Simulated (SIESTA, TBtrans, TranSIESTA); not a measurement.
# Sb chain with one bond drawn out by 0.3 Å: electron transport, first of a series

How does the conductance change along a series of junctions, the first being Sb chain with one bond drawn out by 0.3 Å? The current runs along the third cell vector; the first and last atoms are layers of the leads.

Main program and level: SIESTA 5.4.2, TranSIESTA 5.4.2 and TBtrans 5.4.2; PBEsol, numerical atomic orbitals (SZP), PseudoDojo norm-conserving files converted to PSML; Green functions with half-infinite leads, in the first sound run; inputs show where later runs differ.

## Step 1: Set-up

The cell holds 10 atoms: 10 Sb. Cell: a = 9.000 Å, b = 9.000 Å, c = 27.800 Å, α = 90.0°, β = 90.0°, γ = 90.0°. Regions: left electrode layer, 3 atoms (3 Sb); scattering region, 4 atoms (4 Sb); right electrode layer, 3 atoms (3 Sb). Vacuum lies along a and b. The structure's axis is c.

Structure file:

```cif
data_structure
_symmetry_space_group_name_H-M 'P 1'
_symmetry_Int_Tables_number 1
_cell_length_a 9.0000
_cell_length_b 9.0000
_cell_length_c 27.8000
_cell_angle_alpha 90.000
_cell_angle_beta 90.000
_cell_angle_gamma 90.000
_cell_volume 2251.80
loop_
_atom_site_label
_atom_site_type_symbol
_atom_site_fract_x
_atom_site_fract_y
_atom_site_fract_z
_atom_site_occupancy
Sb1 Sb 0.50000 0.50000 0.04946 1
Sb2 Sb 0.50000 0.50000 0.14838 1
Sb3 Sb 0.50000 0.50000 0.24730 1
Sb4 Sb 0.50000 0.50000 0.34622 1
Sb5 Sb 0.50000 0.50000 0.44514 1
Sb6 Sb 0.50000 0.50000 0.55486 1
Sb7 Sb 0.50000 0.50000 0.65378 1
Sb8 Sb 0.50000 0.50000 0.75270 1
Sb9 Sb 0.50000 0.50000 0.85162 1
Sb10 Sb 0.50000 0.50000 0.95054 1
```

## Step 2: One principal layer of the lead

The half-infinite leads enter through self-energies, which come from the Hamiltonian of one bulk principal layer. This run also gives the lead's Fermi level, to which the junction is matched.

ELEC.fdf reads:

```
SystemLabel ELEC
NumberOfAtoms 3
NumberOfSpecies 1
%block ChemicalSpeciesLabel
  1 51 Sb
%endblock ChemicalSpeciesLabel
LatticeConstant 1.0 Ang
%block LatticeVectors
  9.000000 0.000000 0.000000
  0.000000 9.000000 0.000000
  0.000000 0.000000 8.250000
%endblock LatticeVectors
AtomicCoordinatesFormat Ang
%block AtomicCoordinatesAndAtomicSpecies
  4.500000 4.500000 1.375000 1
  4.500000 4.500000 4.125000 1
  4.500000 4.500000 6.875000 1
%endblock AtomicCoordinatesAndAtomicSpecies
XC.Functional GGA
XC.Authors PBEsol
PAO.BasisSize SZP
PAO.EnergyShift 0.01 Ry
PAO.SplitNorm 0.15
Mesh.Cutoff 250 Ry
ElectronicTemperature 300 K
Spin non-polarized
MaxSCFIterations 200
SCF.MustConverge true
SCF.DM.Tolerance 0.0001
SCF.H.Tolerance 0.001 eV
SCF.Mixer.Method Pulay
SCF.Mixer.Weight 0.1
SCF.Mixer.History 10
WriteMullikenPop 1
%block kgrid.MonkhorstPack
  1 0 0 0.0
  0 1 0 0.0
  0 0 38 0.0
%endblock kgrid.MonkhorstPack
Diag.ParallelOverK true
TS.HS.Save true
TS.DE.Save true
```

On the command line:

```bash
$ OMP_NUM_THREADS=1 mpirun -n 4 siesta ELEC.fdf > s0.lead.out
```

What it wrote:

```text
[set-up: chosen lines alone; mixer, timer, moment and ruler lines and repeats of a warning are left out throughout]
                           *  WELCOME TO SIESTA  *
reinit: Reading from file ELEC.fdf
reinit: System Label: ELEC
Semicore shell(s) with 10 electrons included in the valence for Sb
%block PAO.Basis                 # Define Basis set
# WARNING: This information might be incomplete!
Sb                    4                    # Species label, number of l-shells
 n=5   0   1                         # n, l, Nzeta
   5.296
   1.000
 n=5   1   1                         # n, l, Nzeta
   6.776
   1.000
 n=4   2   1                         # n, l, Nzeta
   3.101
   1.000
 n=5   2   1                         # n, l, Nzeta
   6.776
   1.000
%endblock PAO.Basis
siesta: System type = chain
initatomlists: Number of atoms, orbitals, and projectors:      3    42    54
redata: Spin configuration                          = none
redata: Mesh Cutoff                                 =   250.0000 Ry
redata: Max. number of SCF Iter                     =      200
Total number of electrons:    45.000000
siesta: k-grid: Number of k-points = 20
Attempting to read DM from file... Failed...
InitMesh: MESH = 90 x 90 x 80 = 648000
InitMesh: Mesh cutoff (required, used) =   250.000   259.881 Ry
[...]
iscf     Eharris(eV)        E_KS(eV)     FreeEng(eV)     dDmax    Ef(eV) dHmax(eV)
   scf:    1    -7405.121783    -7402.051988    -7402.058664  0.526132 -3.707059  3.204112
   scf:    2    -7402.128005    -7402.090288    -7402.096941  0.009243 -3.809506  2.802207
   scf:    3    -7402.276067    -7402.191111    -7402.197950  0.049099 -4.475090  0.134925
   scf:    4    -7402.191097    -7402.191154    -7402.197990  0.004269 -4.522051  0.050782
   scf:    5    -7402.191380    -7402.191283    -7402.198137  0.002141 -4.511936  0.012651
   scf:    6    -7402.191296    -7402.191290    -7402.198135  0.000535 -4.506458  0.010236
   scf:    7    -7402.191279    -7402.191285    -7402.198139  0.000441 -4.510900  0.006615
   scf:    8    -7402.191287    -7402.191286    -7402.198140  0.000075 -4.510032  0.000495
SCF Convergence by DM+H criterion
max |DM_out - DM_in|         :     0.0000749948
max |H_out - H_in|      (eV) :     0.0004947926
SCF cycle converged after 8 iterations
[...]
siesta: E_KS(eV) =            -7402.1913
[...]
Max    0.001459    constrained
[...]
siesta: Final energy (eV):
siesta:  Band Struct. =   -1126.959619
siesta:       Kinetic =    4337.310405
siesta:       Hartree =    4797.154200
siesta:         Edftu =       0.000000
siesta:       Eso     =       0.000000
siesta:    Ext. field =       0.000000
siesta:         Exch. =   -1719.981116
siesta:         Corr. =    -112.561864
siesta:     Bulk bias =       0.000000
siesta:   Exch.-corr. =   -1832.542980
siesta:  Ion-electron =  -13935.890840
siesta:       Ion-ion =    -768.222070
siesta:       Ekinion =       0.000000
siesta: D3 dispersion =       0.000000
siesta:         Total =   -7402.191286
siesta:         Fermi =      -4.510032
[...]
WARNING: BASIS_ENTHALPY and BASIS_HARRIS_ENTHALPY files are deprecated. They will be removed in future releases.
[...]
Mulliken Atomic Populations:
Atom #   charge [q] valence [e]  Species
     1    -0.000000   15.000000  Sb
     2     0.000001   14.999999  Sb
     3    -0.000000   15.000000  Sb
--------------------
 Total    -0.000000
[...]
Job completed
Job completed
```

The job ended after 2.1 s (4 MPI ranks of Arm Neoverse V2, shared host; peak memory 0.68 GiB).

Numbers from this step:

```yaml
free_energy: -7402.1981 eV
fermi_energy: -4.510 eV
orbitals: 42
largest_coupling_past_the_next_principal_layer: 0 eV
```

SIESTA lists orbital radii in bohr. The longest on the lead's atoms, 6.78 bohr, is 3.59 Å, so two such orbitals overlap up to 7.17 Å; the nearest atoms of layers two apart are 11.00 Å apart. The projectors of the pseudopotentials let the Hamiltonian reach a little farther than the overlap.

The open system couples each principal layer to its neighbours alone. The stored Hamiltonian has no element past the next layer.

## Step 3: The junction at zero bias, case stretch 0.3 Å

This step: PBEsol, numerical atomic orbitals (SZP), PseudoDojo norm-conserving files converted to PSML; open system by non-equilibrium Green functions (TranSIESTA 5.4.2).

The scattering region is made self-consistent with the leads attached; the density comes from a contour in the complex plane, and the charge is free to flow in or out.

DEV.fdf reads:

```
SystemLabel DEV
NumberOfAtoms 10
NumberOfSpecies 1
%block ChemicalSpeciesLabel
  1 51 Sb
%endblock ChemicalSpeciesLabel
LatticeConstant 1.0 Ang
%block LatticeVectors
  9.000000 0.000000 0.000000
  0.000000 9.000000 0.000000
  0.000000 0.000000 27.800000
%endblock LatticeVectors
AtomicCoordinatesFormat Ang
%block AtomicCoordinatesAndAtomicSpecies
  4.500000 4.500000 1.375000 1
  4.500000 4.500000 4.125000 1
  4.500000 4.500000 6.875000 1
  4.500000 4.500000 9.625000 1
  4.500000 4.500000 12.375000 1
  4.500000 4.500000 15.425000 1
  4.500000 4.500000 18.175000 1
  4.500000 4.500000 20.925000 1
  4.500000 4.500000 23.675000 1
  4.500000 4.500000 26.425000 1
%endblock AtomicCoordinatesAndAtomicSpecies
XC.Functional GGA
XC.Authors PBEsol
PAO.BasisSize SZP
PAO.EnergyShift 0.01 Ry
PAO.SplitNorm 0.15
Mesh.Cutoff 250 Ry
ElectronicTemperature 300 K
Spin non-polarized
MaxSCFIterations 200
SCF.MustConverge true
SCF.DM.Tolerance 0.002
SCF.H.Tolerance 0.03 eV
TS.SCF.DM.Tolerance 0.0001
TS.SCF.H.Tolerance 2.205e-04 Ry
SCF.Mixer.Method Pulay
SCF.Mixer.Weight 0.1
SCF.Mixer.History 10
WriteMullikenPop 1
%block kgrid.MonkhorstPack
  1 0 0 0.0
  0 1 0 0.0
  0 0 6 0.0
%endblock kgrid.MonkhorstPack
%block TS.Elecs
  Left
  Right
%endblock TS.Elecs
%block TS.Elec.Left
  HS ELEC.TSHS
  DM-init bulk
  chemical-potential Left
  semi-inf-direction -A3
  electrode-position 1
  bulk true
  Eta 0.0001 eV
  Out-of-core true
  tbt.Out-of-core false
%endblock TS.Elec.Left
%block TS.Elec.Right
  HS ELEC.TSHS
  DM-init bulk
  chemical-potential Right
  semi-inf-direction +A3
  electrode-position end -1
  bulk true
  Eta 0.0001 eV
  Out-of-core true
  tbt.Out-of-core false
%endblock TS.Elec.Right
%block TS.ChemPots
  Left
  Right
%endblock TS.ChemPots
%block TS.ChemPot.Left
  mu V/2
  contour.eq
    begin
      C-Left
      T-Left
    end
%endblock TS.ChemPot.Left
%block TS.Contour.C-Left
  part circle
  from -50.0 eV + V/2 to -10 kT + V/2
  points 25
  method g-legendre
%endblock TS.Contour.C-Left
%block TS.Contour.T-Left
  part tail
  from prev to inf
  points 10
  method g-fermi
%endblock TS.Contour.T-Left
%block TS.ChemPot.Right
  mu -V/2
  contour.eq
    begin
      C-Right
      T-Right
    end
%endblock TS.ChemPot.Right
%block TS.Contour.C-Right
  part circle
  from -50.0 eV - V/2 to -10 kT - V/2
  points 25
  method g-legendre
%endblock TS.Contour.C-Right
%block TS.Contour.T-Right
  part tail
  from prev to inf
  points 10
  method g-fermi
%endblock TS.Contour.T-Right
TS.Elecs.Neglect.Principal true
TS.Contours.Eq.Pole 2.5 eV
%block TS.Contours.nEq
  neq
%endblock TS.Contours.nEq
%block TS.Contour.nEq.neq
  part line
  from -|V|/2 - 5 kT to |V|/2 + 5 kT
  delta 0.02 eV
  method mid-rule
%endblock TS.Contour.nEq.neq
SaveElectrostaticPotential true
DM.UseSaveDM true
SolutionMethod transiesta
TS.Voltage 0 eV
TS.SCF.dQ.Converge false
TS.Contours.nEq.Eta 0.005 eV
```

On the command line:

```bash
$ OMP_NUM_THREADS=1 mpirun -n 4 siesta DEV.fdf > s0.scf0.out
```

What it wrote:

```text
[set-up: chosen lines alone; mixer, timer, moment and ruler lines and repeats of a warning are left out throughout]
                           *  WELCOME TO SIESTA  *
reinit: Reading from file DEV.fdf
reinit: System Label: DEV
Semicore shell(s) with 10 electrons included in the valence for Sb
# WARNING: This information might be incomplete!
siesta: System type = chain
initatomlists: Number of atoms, orbitals, and projectors:     10   140   180
redata: Spin configuration                          = none
redata: Mesh Cutoff                                 =   250.0000 Ry
redata: Max. number of SCF Iter                     =      200
Total number of electrons:   150.000000
siesta: k-grid: Number of k-points = 4
ts: Voltage                                         =    0.0000 Volts
ts: Electronic temperature                          =  300.000000 K
ts: Solution method                                 =    BTD
ts:           >> Electrodes <<
ts: >> Left
ts:   Semi-infinite direction for electrode         = negative wrt. E3
ts:   Chemical shift                                =    0.000000 eV
ts:   Electronic temperature                        =  300.000000 K
ts:   Bulk H, S in electrode region                 =    T
ts: >> Right
ts:   Semi-infinite direction for electrode         = positive wrt. E3
ts:   Chemical shift                                =    0.000000 eV
ts:   Electronic temperature                        =  300.000000 K
ts:   Bulk H, S in electrode region                 =    T
ts:            >> Residual contour <<
ts:    Number of poles                              =   16
ts:          >> Equilibrium contour <<
 Left principal cell is perfect!
 Right principal cell is perfect!
Attempting to read DM, EDM from TSDE file... Failed...
Attempting to read DM from file... Failed...
transiesta: Initialization run using siesta
InitMesh: MESH = 90 x 90 x 270 = 2187000
InitMesh: Mesh cutoff (required, used) =   250.000   260.699 Ry
[...]
iscf     Eharris(eV)        E_KS(eV)     FreeEng(eV)     dDmax    Ef(eV) dHmax(eV)
   scf:    1   -24684.517855   -24673.316925   -24673.339171  0.544718 -3.725683  3.448430
   scf:    2   -24673.496172   -24673.416849   -24673.439381  0.013805 -3.810054  3.222645
   scf:    3   -24673.557650   -24673.511492   -24673.537554  0.012594 -3.975493  2.452552
   scf:    4   -24673.926003   -24673.773766   -24673.797074  0.055606 -4.487461  0.617003
   scf:    5   -24673.817859   -24673.803150   -24673.825922  0.018848 -4.537666  0.175928
   scf:    6   -24673.806131   -24673.805316   -24673.827998  0.006497 -4.558038  0.033782
   scf:    7   -24673.804961   -24673.805194   -24673.828292  0.001618 -4.554854  0.035921
   scf:    8   -24673.804465   -24673.804966   -24673.828297  0.001568 -4.562664  0.040687
   scf:    9   -24673.804723   -24673.804860   -24673.828465  0.000640 -4.561838  0.026105
SCF Convergence by DM+H criterion
max |DM_out - DM_in|         :     0.0006404915
max |H_out - H_in|      (eV) :     0.0261052713
SCF cycle converged after 9 iterations
[...]
*  WELCOME TO TRANSIESTA  *
[...]
transiesta: Initializing bulk DM in electrodes.
[...]
transiesta: Charge distribution, target =    150.00000
Total charge                  [Q]  :    149.96906
Device                        [D]  :     59.13844
Left                          [E1] :    44.13194
Left                 / device [C1] :     0.84934
Right                         [E2] :    44.13194
Right                / device [C2] :     0.84934
Other                         [O]  :      0.86806
Excess charge                [dQ]  : -3.09390E-02
ts-q:         D        E1        C1        E2        C2         dQ
ts-q:    59.109    44.132     0.849    44.132     0.849 -0.613E-01
[...]
iscf     Eharris(eV)        E_KS(eV)     FreeEng(eV)     dDmax    Ef(eV) dHmax(eV)
ts-scf:    1   -30222.169338   -30222.236148   -30222.236148  0.018146 -4.561838  0.277880
ts-q:    59.154    44.132     0.855    44.132     0.855 -0.477E-02
ts-scf:    2   -30222.927213   -30222.582633   -30222.582633  0.008906 -4.561838  0.136853
ts-q:    59.124    44.132     0.855    44.132     0.855 -0.352E-01
ts-scf:    3   -30222.305988   -30222.446964   -30222.446964  0.004941 -4.561838  0.131666
ts-q:    59.137    44.132     0.856    44.132     0.856 -0.182E-01
ts-scf:    4   -30222.650697   -30222.548310   -30222.548310  0.001261 -4.561838  0.060253
ts-q:    59.134    44.132     0.860    44.132     0.860 -0.154E-01
ts-scf:    5   -30222.667574   -30222.607892   -30222.607892  0.001420 -4.561838  0.016693
ts-q:    59.135    44.132     0.859    44.132     0.859 -0.152E-01
ts-scf:    6   -30222.592649   -30222.600276   -30222.600276  0.000768 -4.561838  0.006162
ts-q:    59.133    44.132     0.859    44.132     0.859 -0.163E-01
ts-scf:    7   -30222.597335   -30222.598869   -30222.598869  0.000603 -4.561838  0.023685
ts-q:    59.135    44.132     0.859    44.132     0.859 -0.155E-01
ts-scf:    8   -30222.597827   -30222.598327   -30222.598327  0.000624 -4.561838  0.000988
ts-q:    59.135    44.132     0.859    44.132     0.859 -0.156E-01
ts-scf:    9   -30222.597297   -30222.597815   -30222.597815  0.000017 -4.561838  0.001551
SCF Convergence by DM+H criterion
max |DM_out - DM_in|         :     0.0000169686
max |H_out - H_in|      (eV) :     0.0015513364
     Q(TS) - Q(dev)          :    -0.0155744171
SCF cycle converged after 9 iterations
[...]
siesta: E_KS(eV) =           -24673.8115
[...]
Max    0.674243    constrained
[...]
Max    0.674243    constrained
[...]
transiesta: Charge distribution, target =    150.00000
Total charge                  [Q]  :    149.98443
Device                        [D]  :     59.13469
Left                          [E1] :    44.13194
Left                 / device [C1] :     0.85890
Right                         [E2] :    44.13194
Right                / device [C2] :     0.85890
Other                         [O]  :      0.86806
Excess charge                [dQ]  : -1.55744E-02
[...]
siesta: Final energy (eV):
siesta:  Band Struct. =   -3762.549262
siesta:       Kinetic =   14456.862076
siesta:       Hartree =   15903.543101
siesta:         Edftu =       0.000000
siesta:       Eso     =       0.000000
siesta:    Ext. field =       0.000000
siesta:         Exch. =   -5732.560960
siesta:         Corr. =    -375.023183
siesta:     Bulk bias =       0.000000
siesta:   Exch.-corr. =   -6107.584144
siesta:  Ion-electron =  -46285.382531
siesta:       Ion-ion =   -2641.250037
siesta:       Ekinion =       0.000000
siesta: D3 dispersion =       0.000000
siesta:         Total =  -24673.811536
ts:         E-dN  =       0.000000
ts:     Band Stru =   -1509.943824
ts:       Kinetic =    5787.271064
ts:      Ion-elec =  -43164.577799
ts:         Total =  -30222.597815
siesta:         Fermi =      -4.561838
siesta: Atomic forces (eV/Ang):
siesta:      1    0.000000   -0.000000    0.004900
siesta:      2    0.000000    0.000000    0.026284
siesta:      3   -0.000000   -0.000000   -0.119543
siesta:      4   -0.000000    0.000000    0.499255
siesta:      5    0.000000    0.000000    0.674240
siesta:      6   -0.000000   -0.000000   -0.674243
siesta:      7   -0.000000    0.000000   -0.499254
siesta:      8    0.000000   -0.000000    0.119544
siesta:      9    0.000000    0.000000   -0.026283
siesta:     10   -0.000000    0.000000   -0.004900
siesta: ----------------------------------------
siesta:    Tot   -0.000000    0.000000   -0.000000
[...]
WARNING: BASIS_ENTHALPY and BASIS_HARRIS_ENTHALPY files are deprecated. They will be removed in future releases.
[...]
Mulliken Atomic Populations:
Atom #   charge [q] valence [e]  Species
     1    -0.000000   15.000000  Sb
     2    -0.000120   15.000120  Sb
     3     0.004700   14.995300  Sb
     4     0.001104   14.998896  Sb
     5     0.002103   14.997897  Sb
     6     0.002103   14.997897  Sb
     7     0.001104   14.998896  Sb
     8     0.004700   14.995300  Sb
     9    -0.000120   15.000120  Sb
    10    -0.000000   15.000000  Sb
--------------------
 Total     0.015574
[...]
dhscf: Vacuum level (max, mean) =    0.052536    0.019738 eV
[...]
Job completed
Job completed
```

It took 9.7 s on 4 MPI ranks; peak memory 0.92 GiB.

This step gave:

```yaml
orbitals: 140
excess_charge_of_the_open_region: -0.0156 e
```

The open region is not held to a fixed charge; it ends 0.016 electron under neutrality, which is small.

[end of part 1 of 5]

[Logs are printed without paths, hosts, clocks, repeated set-up lines and the standing remarks that a program may print on its own settings, such as how far it seeks lower states.]

[Hosts, paths, dates, database ids (printed as entryN), source tags and the programs' standing remarks are cut or masked in the printed files.]

[The hand estimate by Mott's formula is printed only where it lies within 25 % of the full integral.]
